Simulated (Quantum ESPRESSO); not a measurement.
# SrZrO3, cubic perovskite type, strained in the (001) plane: a series in biaxial strain in the plane, part 3 of 7

Aim: how the results for SrZrO3, cubic perovskite type, strained in the (001) plane change with biaxial strain in the plane.

Quantum ESPRESSO 7.5; plane-wave DFT, PBE, GBRV ultrasoft pseudopotentials.

So far. Step 2 (Variable-cell relaxation of the reference):  The last row is no step: it is a fresh SCF in the final cell with a new plane-wave basis, +1 meV from the row before. Step 3 (Variable-cell relaxation, -4 %):  The last row is no step: it is a fresh SCF in the final cell with a new plane-wave basis, -2 meV from the row before.

The structure was built from a prototype and need not be the compound's stable phase.

## 4. Ground state, -4 %

The self-consistent run of this member.

Contents of m0.scf.in:

```
&control
  prefix = 'm0.scf'
  outdir = './out'
  pseudo_dir = './pseudo'
  calculation = 'scf'
  tprnfor = .true.
/
&system
  ibrav = 0
  nat = 5
  ntyp = 3
  ecutwfc = 40
  ecutrho = 200
  occupations = 'fixed'
  nbnd = 24
/
&electrons
  conv_thr = 1e-09
  mixing_beta = 0.6
  electron_maxstep = 120
/
ATOMIC_SPECIES
  Sr  87.6200  sr_pbe_v1.uspp.F.UPF
  O   15.9990  o_pbe_v1.2.uspp.F.UPF
  Zr  91.2240  zr_pbe_v1.uspp.F.UPF
CELL_PARAMETERS angstrom
  4.00460136000000 0.00000000000000 0.00000000000000
  0.00000000000000 4.00460136000000 0.00000000000000
  0.00000000000000 0.00000000000000 4.26042795400000
ATOMIC_POSITIONS crystal
  Sr  0.000000000000 0.000000000000 0.000000000000
  O   0.500000000000 0.500000000000 0.000000000000
  Zr  0.500000000000 0.500000000000 0.500000000000
  O   0.500000000000 0.000000000000 0.500000000000
  O   0.000000000000 0.500000000000 0.500000000000
K_POINTS automatic
  6 6 6 0 0 0
```

Started as:

```bash
$ OMP_NUM_THREADS=1 mpirun -n 4 pw.x -nk 4 -in m0.scf.in > m0.scf.out
```

The program printed:

```text
[banner, memory and clock lines left out]
Program PWSCF v.7.5 starts
[citation notice left out]

[...]
Message from routine setup:
[...]
bravais-lattice index     =            0
     lattice parameter (alat)  =       7.5676  a.u.
     unit-cell volume          =     461.0716 (a.u.)^3
     number of atoms/cell      =            5
     number of atomic types    =            3
     number of electrons       =        40.00
     number of Kohn-Sham states=           24
     kinetic-energy cutoff     =      40.0000  Ry
     charge density cutoff     =     200.0000  Ry
     scf convergence threshold =      1.0E-09
     mixing beta               =       0.6000
     number of iterations used =            8  plain     mixing
     Exchange-correlation= SLA  PW   PBE  PBE
                           (   1   4   3   4   0   0   0)

[...]
PseudoPot. # 1 for Sr read from file:
     ./pseudo/sr_pbe_v1.uspp.F.UPF
     Pseudo is Ultrasoft + core correction, Zval = 10.0
     Generated by new atomic code, or converted to UPF format
     Using radial grid of  883 points,  6 beta functions with:
                l(1) =   0
                l(2) =   0
                l(3) =   1
                l(4) =   1
                l(5) =   2
                l(6) =   2
     Q(r) pseudized with  6 coefficients,  rinner =    1.400   1.400   1.400
                                                       1.400   1.400

     PseudoPot. # 2 for O  read from file:
     ./pseudo/o_pbe_v1.2.uspp.F.UPF
     Pseudo is Ultrasoft + core correction, Zval =  6.0
     Generated by new atomic code, or converted to UPF format
     Using radial grid of  737 points,  5 beta functions with:
                l(1) =   0
                l(2) =   0
                l(3) =   1
                l(4) =   1
                l(5) =   2
     Q(r) pseudized with  8 coefficients,  rinner =    0.900   0.900   0.900
                                                       0.900   0.900

     PseudoPot. # 3 for Zr read from file:
     ./pseudo/zr_pbe_v1.uspp.F.UPF
     Pseudo is Ultrasoft + core correction, Zval = 12.0
     Generated by new atomic code, or converted to UPF format
     Using radial grid of  887 points,  6 beta functions with:
                l(1) =   0
                l(2) =   0
                l(3) =   1
                l(4) =   1
                l(5) =   2
                l(6) =   2
     Q(r) pseudized with  6 coefficients,  rinner =    1.200   1.200   1.200
                                                       1.200   1.200

     atomic species   valence    mass     pseudopotential
     Sr               10.00    87.62000     Sr( 1.00)
     O                 6.00    15.99900     O ( 1.00)
     Zr               12.00    91.22400     Zr( 1.00)

     16 Sym. Ops., with inversion, found

[...]
number of k points=    40
[...]
Dense  grid:    21945 G-vectors     FFT dimensions: (  36,  36,  40)

     Smooth grid:    15733 G-vectors     FFT dimensions: (  32,  32,  36)

     Check: negative core charge=   -0.000003

     Initial potential from superposition of free atoms

     starting charge      39.9642, renormalised to      40.0000

     negative rho (up, down):  1.227E-01 0.000E+00
     Starting wfcs are   38 randomized atomic wfcs

     per-process dynamical memory:    38.0 Mb

     Self-consistent Calculation

     iteration #  1     ecut=    40.00 Ry     beta= 0.60
     Davidson diagonalization with overlap
     ethr =  1.00E-02,  avg # of iterations =  2.0

     negative rho (up, down):  1.257E-01 0.000E+00

     total energy              =    -266.16992553 Ry
     estimated scf accuracy    <       1.75530917 Ry

     iteration #  2     ecut=    40.00 Ry     beta= 0.60
[...]
negative rho (up, down):  1.273E-01 0.000E+00

[...]
total energy              =    -266.56278371 Ry
     estimated scf accuracy    <       1.87047661 Ry

     iteration #  3     ecut=    40.00 Ry     beta= 0.60
[...]
negative rho (up, down):  1.287E-01 0.000E+00

[...]
total energy              =    -266.92561851 Ry
     estimated scf accuracy    <       0.01637179 Ry

     iteration #  4     ecut=    40.00 Ry     beta= 0.60
[...]
negative rho (up, down):  1.302E-01 0.000E+00

[...]
total energy              =    -266.93078656 Ry
     estimated scf accuracy    <       0.00921013 Ry

     iteration #  5     ecut=    40.00 Ry     beta= 0.60
[...]
negative rho (up, down):  1.304E-01 0.000E+00

[...]
total energy              =    -266.93285226 Ry
     estimated scf accuracy    <       0.00109288 Ry

     iteration #  6     ecut=    40.00 Ry     beta= 0.60
[...]
negative rho (up, down):  1.304E-01 0.000E+00

[...]
total energy              =    -266.93285476 Ry
     estimated scf accuracy    <       0.00033397 Ry

[...]
iteration #  9     ecut=    40.00 Ry     beta= 0.60
[...]
negative rho (up, down):  1.305E-01 0.000E+00

[...]
total energy              =    -266.93294859 Ry
     estimated scf accuracy    <       0.00000013 Ry

     iteration # 10     ecut=    40.00 Ry     beta= 0.60
[...]
negative rho (up, down):  1.305E-01 0.000E+00

[...]
total energy              =    -266.93294865 Ry
     estimated scf accuracy    <       0.00000002 Ry

     iteration # 11     ecut=    40.00 Ry     beta= 0.60
[...]
negative rho (up, down):  1.305E-01 0.000E+00

[...]
total energy              =    -266.93294864 Ry
     estimated scf accuracy    <       0.00000001 Ry

     iteration # 12     ecut=    40.00 Ry     beta= 0.60
[...]
negative rho (up, down):  1.305E-01 0.000E+00

[...]
End of self-consistent calculation

          k = 0.0000 0.0000 0.0000 (  1985 PWs)   bands (ev):

   -36.8842 -23.5824 -15.2106 -15.2106 -15.0853  -7.0209  -6.7247  -6.3641
    -5.5792  -5.5210  -5.5210   7.6573   8.0461   8.0461   8.4994   8.7164
     8.7164   9.3468   9.5696   9.5696  13.0911  13.0911  13.3520  14.5275

          k = 0.0000 0.0000 0.1567 (  1968 PWs)   bands (ev):

   -36.8836 -23.5810 -15.2090 -15.2090 -15.1412  -7.1217  -6.7205  -6.1717
    -5.5188  -5.5188  -5.4381   7.4102   7.9940   7.9940   8.3502   8.5084
     8.5084   8.5962   9.5228   9.5228  13.4322  13.6280  13.6280  15.0510

[...]
highest occupied, lowest unoccupied level (ev):     9.7811   13.0911

!    total energy              =    -266.93294865 Ry
     estimated scf accuracy    <          2.7E-11 Ry

     The total energy is the sum of the following terms:
     one-electron contribution =     -57.47899191 Ry
     hartree contribution      =      51.79313255 Ry
     xc contribution           =     -58.43255998 Ry
     ewald contribution        =    -202.81452930 Ry

     convergence has been achieved in  12 iterations

     negative rho (up, down):  1.305E-01 0.000E+00

     Forces acting on atoms (cartesian axes, Ry/au):

     atom    1 type  1   force =     0.00000000    0.00000000    0.00000000
     atom    2 type  2   force =     0.00000000    0.00000000    0.00000000
     atom    3 type  3   force =     0.00000000    0.00000000    0.00000000
     atom    4 type  2   force =     0.00000000    0.00000000    0.00000000
     atom    5 type  2   force =     0.00000000    0.00000000    0.00000000

     Total force =     0.000000     Total SCF correction =     0.000000

[...]
```

Elapsed: 11 s, on 4 MPI ranks of Arm Neoverse V1, shared host; peak memory 0.32 GiB; 43 s of CPU time.

Read from the output:

- free energy: -3631.8078 eV
- conduction bottom, on the run's zero: 13.09 eV
- gap by band count: 3.310 eV

(Continued in part 4 of 7.)

[Logs are printed without paths, hosts, clocks, repeated set-up lines and the standing remarks that a program may print on its own settings, such as how far it seeks lower states.]

[Hosts, paths, dates, database ids (printed as entryN), source tags and the programs' standing remarks are cut or masked in the printed files.]

[Maps of the electrostatic potential energy from the unnamed code leave out the sawtooth potential of an applied field or a dipole correction, so their vacuum need not be flat; planar profiles and work functions include it.]
